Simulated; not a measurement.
**Sensitivity of the G0W0 gap of SnS2 (2H monolayer)**

Aim: change settings of a G0W0 run on SnS2 (2H monolayer) and see what moves.

Program: an electronic-structure code. Level of theory: G0W0 on PBE, plane waves, PAW; PAW set soft_1. Results are calculated unless marked as measured.

Report form: the programs' logs are mostly left out.

In doubt: GW ran without a cut-off Coulomb interaction for the vacuum (step 4), so the values of those runs are not to be relied on.

## Step 1: Starting point

The cell holds 3 atoms: 1 Sn and 2 S. Cell: a = 3.614 Å, b = 3.614 Å, c = 29.700 Å, α = 90.0°, β = 90.0°, γ = 120.0°. Vacuum lies along c.

The structure was relaxed with PBE. The runs that relaxed it are not among those shown. The Coulomb interaction is cut off across the vacuum.

## Step 2: The base run: 3×3×1 mesh, 302 empty bands, screening to 54 eV, PAW set soft_1 files

G0W0 replaces the xc potential by the self-energy, built once from these orbitals. Only a window of levels is corrected, while the sums run over the empty bands that the input names. This step takes PAW set soft_1 files.

File input.yaml:

```yaml
crystal:
  lattice:
    - [3.614401902, 0.0, 0.0]
    - [-1.807200951, 3.1301638666, 0.0]
    - [0.0, 0.0, 29.7]
  atoms:
    - { symbol: Sn, position: [0.3333333333, 0.6666666667, 0.5] }
    - { symbol: S, position: [0.6666666667, 0.3333333333, 0.5544052191] }
    - { symbol: S, position: [0.6666666667, 0.3333333333, 0.4455947809] }
  periodic: [true, true, false]
kpoints:
  mp_grid: { grid: [3, 3, 1] }
hamiltonian:
  xc: pbe
  pseudopotentials: { kind: paw, paw: { folder: soft_1 } }
scf:
  occupations: { method: fixed }
gw:
  n_empty_bands: 302
  ecut_chi: 54.0
  qp_bands: [v2, c2]
  qp_kpoints: band_edges
  screening: { model: contour_deformation }
```

Command:

```bash
> dft run input.yaml --threads 4 --pin off --max-ram 17510MiB --backend cpu --events-out ev --progress --plain --runs-dir out
```

Elapsed: 30 s, on 4 threads of Arm Neoverse V1, shared host; peak memory 2 GiB.

Numbers from this step:

- bands summed: 315
- plane waves in the screening matrix: 299
- q-points in the mesh: 9
- G0W0 gap on the mesh: 1.742 eV
- k of the valence top: 0, 0, 0
- k of the conduction bottom: 0, 0, 0
- starting gap on the mesh: 1.038 eV
- Z at the valence top: 0.6885
- Z at the conduction bottom: 0.7176
- least direct G0W0 gap on the computed points: 1.742 eV

The gap on the mesh goes from 1.04 eV to 1.74 eV, a correction of +0.70 eV. Between the two edge states, bare exchange in place of the xc potential would open the gap by 6.36 eV, and correlation takes back 5.65 eV.

## Step 3: Variant: taller cell

The cell differs from the one that the last finished run ended in (c 29.700 → 41.700 Å).

input.yaml, the sections that differ from step 2:

```yaml
crystal:
  lattice:
    - [3.614401902, 0.0, 0.0]
    - [-1.807200951, 3.1301638666, 0.0]
    - [0.0, 0.0, 41.7]
  atoms:
    - { symbol: Sn, position: [0.3333333333, 0.6666666667, 0.5] }
    - { symbol: S, position: [0.6666666667, 0.3333333333, 0.5387490409] }
    - { symbol: S, position: [0.6666666667, 0.3333333333, 0.4612509591] }
  periodic: [true, true, false]
gw:
  n_empty_bands: 425
  ecut_chi: 54.0
  qp_bands: [v2, c2]
  qp_kpoints: band_edges
  screening: { model: contour_deformation }
# kpoints, hamiltonian, scf: as in step 2
```

Elapsed: 76 s, on 4 threads; peak memory 3.4 GiB; 4.8 min of CPU time.

The G0W0 gap on the mesh is 1.743 eV.

Against the base:

```csv
setting,base,variant
empty bands,302,425
cell height (Å),29.7,41.7
```

```csv
quantity,variant,base
starting gap on the mesh,1.038,1.038
G0W0 gap on the mesh,1.743,1.742
least direct G0W0 gap on the computed points,1.743,1.742
Z at the valence top,0.689,0.689
Z at the conduction bottom,0.718,0.718
```

## Step 4: Variant: repeated sheets, Coulomb interaction not cut

The cell differs from the one that the last finished run ended in (c 41.700 → 19.200 Å).

input.yaml, the sections that differ from step 3:

```yaml
crystal:
  lattice:
    - [3.614401902, 0.0, 0.0]
    - [-1.807200951, 3.1301638666, 0.0]
    - [0.0, 0.0, 19.2]
  atoms:
    - { symbol: Sn, position: [0.3333333333, 0.6666666667, 0.5] }
    - { symbol: S, position: [0.6666666667, 0.3333333333, 0.5841580733] }
    - { symbol: S, position: [0.6666666667, 0.3333333333, 0.4158419267] }
  periodic: [true, true, true]
gw:
  n_empty_bands: 195
  ecut_chi: 54.0
  qp_bands: [v2, c2]
  qp_kpoints: band_edges
  screening: { model: contour_deformation }
# kpoints, hamiltonian, scf: as in step 3
```

The job ended after 9.6 s (4 threads; peak memory 1 GiB; 33 s of CPU time).

Against the base:

```csv
setting,base,variant
empty bands,302,195
cell height (Å),29.7,19.2
Coulomb cut-off,across the vacuum,none
```

```csv
quantity,variant,base
starting gap on the mesh,1.038,1.038
G0W0 gap on the mesh,1.752,1.742
least direct G0W0 gap on the computed points,1.752,1.742
Z at the valence top,0.691,0.689
Z at the conduction bottom,0.720,0.718
```

## Step 5: What came out

```yaml
base: 1.74 eV, 30 s
taller_cell: 1.74 eV, 76 s
repeated_sheets_coulomb_interaction_not_cut: 1.75 eV, 9.6 s
```

Taller cell: the gap moves by +0.001 eV and the time by a factor of 2.6. The variant differs from the base in empty bands and cell height together, so the change can't be laid to one of them. Repeated sheets, Coulomb interaction not cut: the gap moves by +0.01 eV and the time by a factor of 0.32; such settings are too crude to quote. The variant differs from the base in empty bands, cell height and Coulomb cut-off together, so the change can't be laid to one of them. All runs here use a coarse mesh and modest cutoffs; they test settings and are not final values. Mesh or cutoff lie under what a gap needs, so these runs test behaviour and cost; their gaps are not to be quoted. The mesh in the plane is coarse for a sheet; gap and any exciton binding can still move on denser ones. The many-body steps are scalar-relativistic: spin-orbit coupling is not in them.

[Paths, hosts, dates, memory and timing lines, banners, echoed tables and standing remarks are left out of the program output.]

[Logs are printed without paths, hosts, clocks, repeated set-up lines and the standing remarks that a program may print on its own settings, such as how far it seeks lower states.]

[Runs of the session that timed out or met a known fault of the program may be left out.]

[Cells called generated may have been cut or substituted from an entry of the Crystallography Open Database or the Materials Project.]

[Hosts, paths, dates, database ids (printed as entryN), source tags and the programs' standing remarks are cut or masked in the printed files.]
